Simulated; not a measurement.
# The 1T-MgF2 bilayer (AA) between two gates, part 2 of 3

How do the bands of the 1T-MgF2 bilayer (AA) follow a displacement field between two gates?

Plane-wave DFT, PBE-D3(BJ), built-in PAW.

So far. Step 2 (Relaxing the slab): The lattice constant a goes from 3.100 to 3.094 Å.

## 3. Gated layer, displacement field 0, start network

The slab is cut off from its images along the normal. Two sheets of opposite charge stand for the gates, so the stack stays neutral in a displacement field; barriers ahead of the sheets keep electrons from leaking to them. The uncharged case sets the zero.

The cell differs from the one that the last finished run ended in (c 43.578 → 42.639 Å).

Input file input.yaml:

```yaml
crystal:
  lattice:
    - [3.0944337762, 0.0, 0.0]
    - [-1.5472168881, 2.6798582605, 0.0]
    - [0.0, 0.0, 42.6389842205]
  atoms:
    - { symbol: F, position: [0.6666666667, 0.3333333333, 0.4256668007] }
    - { symbol: Mg, position: [0.0, 0.0, 0.4478683586] }
    - { symbol: F, position: [0.3333333333, 0.6666666667, 0.4699591049] }
    - { symbol: F, position: [0.6666666667, 0.3333333333, 0.5300408951] }
    - { symbol: Mg, position: [0.0, 0.0, 0.5521316414] }
    - { symbol: F, position: [0.3333333333, 0.6666666667, 0.5743331993] }
  periodic: [true, true, false]
  symmetry: { detect: true }
kpoints:
  mp_grid: { grid: [30, 30, 1] }
  band_path:
    path: [[0, 0, 0], [0.5, 0, 0], [0.33333333, 0.33333333, 0], [0, 0, 0]]
    npoints: 16
hamiltonian:
  xc: pbe
  dispersion: d3bj
scf:
  occupations: { method: fermi_dirac, width: 0.02585 }
  convergence: { dr2_threshold: 1.0e-10 }
output:
  forces: true
  eigenvalues: true
  dos: { projected: true, e_range: [-3, 3], de: 0.01 }
  write_potential: true
  write_density: true
  volumetric_format: npy
  elf: true
external_charges:
  - { charge: 0, barrier: 10, axis: 3, height: 27.989, sigma: 0.25 }
  - { charge: 0, barrier: 10, axis: 3, height: 14.65, sigma: 0.25 }
```

The run is started by

```
> dft run input.yaml --threads 4 --pin off --max-ram 6144MiB --backend cpu --events-out ev --progress --plain --runs-dir out
```

Numbers of over 12 decimals in the logs are rounded to 6 here.

The log of the run:

```text
[...]
Crystal: 6 atoms, lattice volume = 353.590 Å³
Basis set: ecut = 420 eV, 6887 PW (Γ), exchange–correlation on 48×48×576 points (8 copies of the dense FFT grid, shifted against one another)
Bands: 30, of which v1, the nominal top of the filled ones, is band 24 counted from 1 (23 counted from 0)
Symmetry: 12 space group operations
[...]
k-points: 91 of 900
[...]
SCF iter   1: F=—  HF=-7091.069484 eV  |F-HF|=—  |Δ(HF+E_count)|=         —  Δρ=6.68e-4  dr2=1.20e-3  ethr=1.77e-3  ⟨swp⟩=22.6  Hψ=25730  notcnv=0
[...]
SCF iter   8: F=-7091.072657 eV  HF=-7091.072657 eV  |F-HF|=1.58e-9  |Δ(HF+E_count)|=   3.34e-8  Δρ=1.50e-7  dr2=5.94e-11  ethr=1.00e-12  ⟨swp⟩=20.1  Hψ=26060  notcnv=0
SCF 1 converged in 8 iterations: F = -7091.072657 eV  dr2 = 5.94e-11
[...]
NSCF: frozen V_eff on 49 k-points
[...]
SCF converged after 8 iterations
Free energy (F): -7091.072657 eV
[...]
Internal energy: -7091.072657 eV  (E = F + TS)
E sigma→0 (E₀):  -7091.072657 eV
Fermi energy:    -6.031811 eV
[...]
--- Forces (eV/Å), atoms and charges each counted from 1 ---
  atom   1  F     -0.00000000    -0.00000000     0.00053508
  atom   2  Mg    -0.00000000    -0.00000000     0.00090307
  atom   3  F      0.00000000     0.00000000     0.00004722
  atom   4  F      0.00000000    -0.00000000    -0.00004722
  atom   5  Mg     0.00000000     0.00000000    -0.00090307
  atom   6  F     -0.00000000     0.00000000    -0.00053508
  external charge   1     0.00000000     0.00000000     0.00035324
  external charge   2     0.00000000     0.00000000    -0.00035326
  max |Σ_I F_I| component, the external charges' with the atoms': 2.32e-8 eV/Å
--- Band table (eV; the first three rows and the last of 91) ---
  k-point 0: bands = [... 20 lower, -10.1926, -10.1667, -10.1667, -9.7862, -2.4915, -1.7144, -0.3470, 0.8516, ... 2 higher]
  k-point 1: bands = [... 20 lower, -10.1950, -10.1729, -10.1684, -9.7764, -2.4505, -1.6792, -0.3240, 0.8773, ... 2 higher]
  k-point 2: bands = [... 20 lower, -10.2022, -10.1736, -10.1338, -9.7525, -2.3299, -1.5752, -0.2553, 0.9536, ... 2 higher]
  k-point 90: bands = [... 20 lower, -10.1492, -10.1492, -9.9703, -9.9703, 3.3599, 4.1011, 4.2777, 4.2777, ... 2 higher]
```

The job ended after 29 s (4 threads of Intel Xeon Platinum 8375C at 2.90GHz (Ice Lake), shared host; peak memory 1.3 GiB; 1.9 min of CPU time).

Numbers from this step:

| Quantity | Value |
| --- | --- |
| gap on the k-mesh | 7.189 eV |
| gap along the path | 7.190 eV |
| smallest direct gap along the path | 7.295 eV |
| gap, the smaller of path and mesh | 7.189 eV |
| potential beyond the upper barrier and gate, less the barrier, from the Fermi level | 6.032 eV |

Running mean over a fixed 2.5 Å (it still follows the layers) of the planar mean; beyond a gate it holds the 10 eV model barrier. Table of electron's electrostatic potential energy less the Fermi level by z:

```csv
z (Å),electron's electrostatic potential energy less the Fermi level (eV)
4,16.0
5,16.0
6,16.0
7,16.0
8,16.0
9,16.0
10,16.0
11,16.0
12,16.0
13,16.0
14,13.6
15,9.64
16,6.20
17,3.48
18,-2.47
19,-7.08
20,-3.71
21,1.73
22,0.307
23,-5.57
24,-5.96
25,-0.0222
26,5.00
27,7.16
28,11.1
29,15.0
30,16.0
31,16.0
32,16.0
33,16.0
34,16.0
35,16.0
36,16.0
37,16.0
38,16.0
39,16.0
```

The density of states stays at 0 states/eV a cell for energy from -3 to 3.01 eV.

The projected DOS per atom is 0 states/eV all over the map of height of the atomic layer and energy from the Fermi level.

Electronic bands along the path, in eV, zero at the Fermi level of the run, which the smearing sets inside the gap:

```csv
point,band 21,band 22,band 23,band 24,band 25,band 26,band 27,band 28
Γ,-4.16,-4.13,-4.13,-3.75,3.54,4.32,5.68,6.88
halfway,-4.27,-4.22,-3.83,-3.67,5.42,5.99,6.89,8.18
M,-4.32,-4.20,-4.02,-3.99,8.68,8.79,9.08,9.35
halfway,-4.29,-4.09,-3.99,-3.92,9.00,9.30,9.60,9.66
K,-4.12,-4.12,-3.94,-3.94,9.39,10.13,10.31,10.31
halfway,-4.38,-4.33,-3.80,-3.69,5.95,6.47,7.29,8.59
Γ,-4.16,-4.13,-4.13,-3.75,3.54,4.32,5.68,6.88
```

Electrostatic potential energy in the ca plane at fractional y = 0.000, with atoms of Mg within 0.2 Å of it. With pseudopotentials it is smooth inside the atoms' cores, unlike the true potential.

Values in eV, 5 rows by 16 columns, each cell a mean:
```
 10  10  10  10   2   0  -1  -7 -43 -17  -2  -3 -26 -37  -5   0
 10  10  10  10   2   0   0  -4 -10  -6  -1  -1  -7  -9  -2   0
 10  10  10  10   2   0   0  -3  -5  -4  -1  -1  -4  -5  -2   0
 10  10  10  10   2   0   0  -4 -17  -8  -1  -2 -11 -15  -3   0
 10  10  10  10   2   0  -1  -8 -52 -22  -2  -3 -32 -44  -5  -1
```
Columns run along c (16.0 Å, from fractional 0.25 to 0.62 of the cell; values clipped at the 3rd and 97th percentile), rows up along a (3.1 Å). Atoms in or near the plane, at fractional coordinates: Mg at (0.45, 0.00), Mg at (0.55, 0.00).

Valence density in the ca plane at fractional y = 0.000, with atoms of Mg within 0.2 Å of it. It is the smooth field of the valence electrons, not physical close to the nuclei.

Ten steps, logarithmic in the rise over the least value, from '0' (0 e/Å³) to '9' (23 e/Å³), each cell a mean:
```
00000000000000000000015884000000004885000000
00000000000000000000001331000000001331000000
00000000000000000000111111110000111111110000
00000000000000000001121111210000121111210000
00000000000000000000111111110000111111110000
00000000000000000000011111100000011111100000
00000000000000000000003662000000002663000000
00000000000000000000016995000000005996100000
```
Columns run along c (16.0 Å, from fractional 0.25 to 0.62 of the cell), rows up along a (3.1 Å). Atoms in or near the plane, at fractional coordinates: Mg at (0.45, 0.00), Mg at (0.55, 0.00).

ELF in the ca plane at fractional y = 0.000, with atoms of Mg within 0.2 Å of it. It is the smooth field of the valence electrons, not physical close to the nuclei.

Ten even steps from '0' (0.00) to '9' (0.62), each cell a mean:
```
00000000000000000000005564000000004555000000
00000000000000000001211320120000210231121000
00000000000000000025773014762003674103774200
00000000000000000137995127984004897216996310
00000000000000000136895126983004896215986310
00000000000000000013541002441001441001453100
00000000000000000000003552000000002553000000
00000000000000000000016455000000005446100000
```
Columns run along c (16.0 Å, from fractional 0.25 to 0.62 of the cell), rows up along a (3.1 Å). Atoms in or near the plane, at fractional coordinates: Mg at (0.45, 0.00), Mg at (0.55, 0.00).

The gap, the smaller of path and mesh, is 7.189 eV.

## 4. Gated layer, displacement field 1.81 V/nm

Edit input.yaml of step 3 so:

```diff
@@ -28,3 +28,2 @@
   eigenvalues: true
-  dos: { projected: true, e_range: [-3, 3], de: 0.01 }
   write_potential: true
@@ -32,5 +31,6 @@
   volumetric_format: npy
-  elf: true
 external_charges:
   - { charge: 0, barrier: 10, axis: 3, height: 27.989, sigma: 0.25 }
+  - { charge: -0.008293, axis: 3, height: 29.489, sigma: 0.5 }
   - { charge: 0, barrier: 10, axis: 3, height: 14.65, sigma: 0.25 }
+  - { charge: 0.008293, axis: 3, height: 13.15, sigma: 0.5 }
```

The log of the run:

```text
[...]
Crystal: 6 atoms, lattice volume = 353.590 Å³
Basis set: ecut = 420 eV, 6887 PW (Γ), exchange–correlation on 48×48×576 points (8 copies of the dense FFT grid, shifted against one another)
Bands: 30, of which v1, the nominal top of the filled ones, is band 24 counted from 1 (23 counted from 0)
Symmetry: 6 space group operations
k-points: 91 of 900 (time reversal used)
[...]
SCF iter   1: F=—  HF=-7093.702349 eV  |F-HF|=—  |Δ(HF+E_count)|=         —  Δρ=5.33e-2  dr2=8.93e0  ethr=3.10e-3  ⟨swp⟩=22.1  Hψ=26222  notcnv=0
[...]
SCF iter  12: F=-7091.063878 eV  HF=-7091.063878 eV  |F-HF|=1.87e-10  |Δ(HF+E_count)|=  3.70e-10  Δρ=1.42e-7  dr2=2.95e-11  ethr=1.00e-12  ⟨swp⟩=9.8  Hψ=20136  notcnv=0
SCF 1 converged in 12 iterations: F = -7091.063878 eV  dr2 = 2.95e-11
[...]
SCF converged after 12 iterations
Free energy (F): -7091.063878 eV
[...]
Internal energy: -7091.063878 eV  (E = F + TS)
E sigma→0 (E₀):  -7091.063878 eV
Fermi energy:    -6.001155 eV
[...]
--- Forces (eV/Å), atoms and charges each counted from 1 ---
  atom   1  F     -0.00000000    -0.00000000    -0.07947788
  atom   2  Mg     0.00000000    -0.00000000     0.16047000
  atom   3  F     -0.00000000     0.00000000    -0.07952791
  atom   4  F     -0.00000000    -0.00000000    -0.08026701
  atom   5  Mg     0.00000000    -0.00000000     0.15871109
  atom   6  F     -0.00000000     0.00000000    -0.07981668
  external charge   1     0.00000000     0.00000000     0.00031128
  external charge   2     0.00000000     0.00000000    -0.00075083
  external charge   3     0.00000000     0.00000000    -0.00040190
  external charge   4     0.00000000     0.00000000     0.00074986
  max |Σ_I F_I| component, the external charges' with the atoms': 1.40e-8 eV/Å
--- Band table (eV; the first three rows and the last of 91) ---
  k-point 0: bands = [... 20 lower, -10.3236, -9.9474, -9.9474, -9.6987, -2.5715, -1.6816, -0.3740, 0.8680, ... 2 higher]
  k-point 1: bands = [... 20 lower, -10.2974, -9.9651, -9.9495, -9.6869, -2.5312, -1.6464, -0.3501, 0.8933, ... 2 higher]
  k-point 2: bands = [... 20 lower, -10.2462, -10.0111, -9.9557, -9.6578, -2.4125, -1.5425, -0.2789, 0.9685, ... 2 higher]
  k-point 90: bands = [... 20 lower, -10.3284, -10.2617, -9.8660, -9.7760, 3.3236, 3.9598, 4.0591, 4.2835, ... 2 higher]
```

Run time: 35 s. Hardware: 4 threads; peak memory 1.1 GiB; 2.3 min of CPU time.

Numbers from this step:

```yaml
gap_on_the_k_mesh: 6.970 eV
gap_along_the_path: 6.971 eV
smallest_direct_gap_along_the_path: 7.127 eV
gap_the_smaller_of_path_and_mesh: 6.970 eV
potential_beyond_the_upper_barrier_and_gate_less_the_barrier_from_the_fermi_level: 7.111 eV
```

Electronic bands along the path, in eV, zero at the Fermi level of the run, which the smearing sets inside the gap:

```csv
point,band 21,band 22,band 23,band 24,band 25,band 26,band 27,band 28
Γ,-4.32,-3.95,-3.95,-3.70,3.43,4.32,5.63,6.87
halfway,-4.39,-4.05,-3.99,-3.55,5.28,5.98,6.88,8.15
M,-4.31,-4.15,-4.04,-3.82,8.55,8.69,9.04,9.39
halfway,-4.39,-4.23,-3.95,-3.77,8.94,9.12,9.45,9.77
K,-4.33,-4.26,-3.86,-3.77,9.32,9.96,10.06,10.28
halfway,-4.31,-4.16,-3.97,-3.55,5.80,6.46,7.29,8.55
Γ,-4.32,-3.95,-3.95,-3.70,3.43,4.32,5.63,6.87
```

Force by atom:

```csv
atom,x (eV/Å),y (eV/Å),z (eV/Å),size
F1,0.000,0.000,-0.079,0.079
Mg2,0.000,0.000,0.160,0.160
F3,0.000,0.000,-0.080,0.080
F4,0.000,0.000,-0.080,0.080
Mg5,0.000,0.000,0.159,0.159
F6,0.000,0.000,-0.080,0.080
```

The gap, the smaller of path and mesh, is 6.970 eV.

## 5. Gated layer, displacement field -1.81 V/nm

Edit input.yaml of step 4 so:

```diff
@@ -33,4 +33,4 @@
   - { charge: 0, barrier: 10, axis: 3, height: 27.989, sigma: 0.25 }
-  - { charge: -0.008293, axis: 3, height: 29.489, sigma: 0.5 }
+  - { charge: 0.008293, axis: 3, height: 29.489, sigma: 0.5 }
   - { charge: 0, barrier: 10, axis: 3, height: 14.65, sigma: 0.25 }
-  - { charge: 0.008293, axis: 3, height: 13.15, sigma: 0.5 }
+  - { charge: -0.008293, axis: 3, height: 13.15, sigma: 0.5 }
```

The log of the run:

```text
[...]
Crystal: 6 atoms, lattice volume = 353.590 Å³
Basis set: ecut = 420 eV, 6887 PW (Γ), exchange–correlation on 48×48×576 points (8 copies of the dense FFT grid, shifted against one another)
Bands: 30, of which v1, the nominal top of the filled ones, is band 24 counted from 1 (23 counted from 0)
Symmetry: 6 space group operations
k-points: 91 of 900 (time reversal used)
[...]
--- Band table (eV; the first three rows and the last of 91) ---
  k-point 0: bands = [... 20 lower, -10.3236, -9.9474, -9.9474, -9.6987, -2.5715, -1.6816, -0.3740, 0.8680, ... 2 higher]
  k-point 1: bands = [... 20 lower, -10.2974, -9.9651, -9.9495, -9.6869, -2.5312, -1.6464, -0.3501, 0.8933, ... 2 higher]
  k-point 2: bands = [... 20 lower, -10.2462, -10.0111, -9.9557, -9.6578, -2.4125, -1.5425, -0.2789, 0.9685, ... 2 higher]
  k-point 90: bands = [... 20 lower, -10.3284, -10.2617, -9.8660, -9.7760, 3.3236, 3.9598, 4.0591, 4.2835, ... 2 higher]
[key lines of the parts left out:]
SCF converged after 12 iterations
Free energy (F): -7091.063878 eV
Fermi energy:    -6.001154 eV
```

The job ended after 34 s (4 threads; peak memory 1.1 GiB; 2.2 min of CPU time).

The gap, the smaller of path and mesh, is 6.970 eV.

## 6. Gated layer, displacement field 3.62 V/nm

Edit input.yaml of step 5 so:

```diff
@@ -33,4 +33,4 @@
   - { charge: 0, barrier: 10, axis: 3, height: 27.989, sigma: 0.25 }
-  - { charge: 0.008293, axis: 3, height: 29.489, sigma: 0.5 }
+  - { charge: -0.016585, axis: 3, height: 29.489, sigma: 0.5 }
   - { charge: 0, barrier: 10, axis: 3, height: 14.65, sigma: 0.25 }
-  - { charge: -0.008293, axis: 3, height: 13.15, sigma: 0.5 }
+  - { charge: 0.016585, axis: 3, height: 13.15, sigma: 0.5 }
```

The log of the run:

```text
[...]
Crystal: 6 atoms, lattice volume = 353.590 Å³
Basis set: ecut = 420 eV, 6887 PW (Γ), exchange–correlation on 48×48×576 points (8 copies of the dense FFT grid, shifted against one another)
Bands: 30, of which v1, the nominal top of the filled ones, is band 24 counted from 1 (23 counted from 0)
Symmetry: 6 space group operations
k-points: 91 of 900 (time reversal used)
[...]
--- Band table (eV; the first three rows and the last of 91) ---
  k-point 0: bands = [... 20 lower, -10.4247, -9.7030, -9.7030, -9.5171, -2.7741, -1.6277, -0.4405, 0.8846, ... 2 higher]
  k-point 1: bands = [... 20 lower, -10.4073, -9.7221, -9.7052, -9.5034, -2.7352, -1.5932, -0.4142, 0.9091, ... 2 higher]
  k-point 2: bands = [... 20 lower, -10.3735, -9.7735, -9.7117, -9.4699, -2.6204, -1.4914, -0.3358, 0.9821, ... 2 higher]
  k-point 90: bands = [... 20 lower, -10.4275, -10.3848, -9.6886, -9.5217, 3.1975, 3.7558, 3.7597, 4.1479, ... 2 higher]
[key lines of the parts left out:]
SCF converged after 12 iterations
Free energy (F): -7091.037547 eV
Fermi energy:    -5.995162 eV
```

It took 30 s on 4 threads; peak memory 1.1 GiB; 2 min of CPU time.

The gap, the smaller of path and mesh, is 6.552 eV.

## 7. Gated layer, displacement field -3.62 V/nm

Edit input.yaml of step 6 so:

```diff
@@ -28,2 +28,3 @@
   eigenvalues: true
+  dos: { projected: true, e_range: [-3, 3], de: 0.01 }
   write_potential: true
@@ -31,6 +32,7 @@
   volumetric_format: npy
+  elf: true
 external_charges:
   - { charge: 0, barrier: 10, axis: 3, height: 27.989, sigma: 0.25 }
-  - { charge: -0.016585, axis: 3, height: 29.489, sigma: 0.5 }
+  - { charge: 0.016585, axis: 3, height: 29.489, sigma: 0.5 }
   - { charge: 0, barrier: 10, axis: 3, height: 14.65, sigma: 0.25 }
-  - { charge: 0.016585, axis: 3, height: 13.15, sigma: 0.5 }
+  - { charge: -0.016585, axis: 3, height: 13.15, sigma: 0.5 }
```

The log of the run:

```text
[...]
Crystal: 6 atoms, lattice volume = 353.590 Å³
Basis set: ecut = 420 eV, 6887 PW (Γ), exchange–correlation on 48×48×576 points (8 copies of the dense FFT grid, shifted against one another)
Bands: 30, of which v1, the nominal top of the filled ones, is band 24 counted from 1 (23 counted from 0)
Symmetry: 6 space group operations
k-points: 91 of 900 (time reversal used)
[...]
--- Band table (eV; the first three rows and the last of 91) ---
  k-point 0: bands = [... 20 lower, -10.4247, -9.7030, -9.7030, -9.5171, -2.7741, -1.6277, -0.4405, 0.8846, ... 2 higher]
  k-point 1: bands = [... 20 lower, -10.4073, -9.7221, -9.7052, -9.5034, -2.7351, -1.5932, -0.4142, 0.9091, ... 2 higher]
  k-point 2: bands = [... 20 lower, -10.3735, -9.7735, -9.7117, -9.4699, -2.6204, -1.4914, -0.3358, 0.9821, ... 2 higher]
  k-point 90: bands = [... 20 lower, -10.4275, -10.3848, -9.6886, -9.5217, 3.1975, 3.7558, 3.7597, 4.1479, ... 2 higher]
[key lines of the parts left out:]
SCF converged after 12 iterations
Free energy (F): -7091.037547 eV
Fermi energy:    -5.995157 eV
```

It took 33 s on 4 threads; peak memory 1.1 GiB.

The gap, the smaller of path and mesh, is 6.552 eV.

## 8. Gated layer, displacement field 5.43 V/nm

Edit input.yaml of step 7 so:

```diff
@@ -35,4 +35,4 @@
   - { charge: 0, barrier: 10, axis: 3, height: 27.989, sigma: 0.25 }
-  - { charge: 0.016585, axis: 3, height: 29.489, sigma: 0.5 }
+  - { charge: -0.024878, axis: 3, height: 29.489, sigma: 0.5 }
   - { charge: 0, barrier: 10, axis: 3, height: 14.65, sigma: 0.25 }
-  - { charge: -0.016585, axis: 3, height: 13.15, sigma: 0.5 }
+  - { charge: 0.024878, axis: 3, height: 13.15, sigma: 0.5 }
```

The log of the run:

```text
[...]
Crystal: 6 atoms, lattice volume = 353.590 Å³
Basis set: ecut = 420 eV, 6887 PW (Γ), exchange–correlation on 48×48×576 points (8 copies of the dense FFT grid, shifted against one another)
Bands: 30, of which v1, the nominal top of the filled ones, is band 24 counted from 1 (23 counted from 0)
Symmetry: 6 space group operations
k-points: 91 of 900 (time reversal used)
[...]
--- Band table (eV; the first three rows and the last of 91) ---
  k-point 0: bands = [... 20 lower, -10.2496, -9.4490, -9.4490, -9.3057, -3.0499, -1.6202, -0.5146, 0.8165, ... 2 higher]
  k-point 1: bands = [... 20 lower, -10.2534, -9.4693, -9.4513, -9.2907, -3.0124, -1.5874, -0.4851, 0.8412, ... 2 higher]
  k-point 2: bands = [... 20 lower, -10.2647, -9.5228, -9.4580, -9.2553, -2.9021, -1.4907, -0.3968, 0.9150, ... 2 higher]
  k-point 90: bands = [... 20 lower, -10.5925, -10.1499, -9.5013, -9.2607, 2.9624, 3.4291, 3.6028, 3.9662, ... 2 higher]
[key lines of the parts left out:]
SCF converged after 12 iterations
Free energy (F): -7090.993665 eV
Fermi energy:    -6.019952 eV
```

The job ended after 32 s (4 threads; peak memory 1.1 GiB).

The gap, the smaller of path and mesh, is 6.050 eV.

## 9. The series together

This step: plane-wave DFT, PBE-D3(BJ), built-in PAW; response to a displacement field between two gates.

The potential behind each gate is read from every run and counted from the uncharged case.

This step gave:

```
electrostatic distance between the gates : 12.26 Å
geometric distance between the gates     : 16.34 Å
```

Electron's potential behind the upper gate less behind the lower, less the value without field. Step of the electron's potential energy between the gates against displacement field D/eps0:

```csv
displacement field D/eps0 (V/nm),step of the electron's potential energy between the gates (eV)
-3.62,-4.44
-1.81,-2.22
0.00,0
1.81,2.22
3.62,4.44
5.43,6.66
```

The smaller of the gaps on the path and on the k-mesh, counted as 0 under 0.03 eV. Table of gap by displacement field D/eps0:

```csv
displacement field D/eps0 (V/nm),gap (eV)
-3.62,6.55
-1.81,6.97
0.00,7.19
1.81,6.97
3.62,6.55
5.43,6.05
```

By hand: 5.43 V/nm over the 16.34 Å between the sheets would give 8.87 V in vacuum; the run has 6.66 V, as over 12.26 Å.

(Part 2 of 3 ends here.)

[Logs are printed without paths, hosts, clocks, repeated set-up lines and the standing remarks that a program may print on its own settings, such as how far it seeks lower states.]

[Hosts, paths, dates, database ids (printed as entryN), source tags and the programs' standing remarks are cut or masked in the printed files.]

[Maps of the electrostatic potential energy from the program leave out the sawtooth potential of an applied field or a dipole correction, so their vacuum need not be flat; planar profiles and work functions include it.]
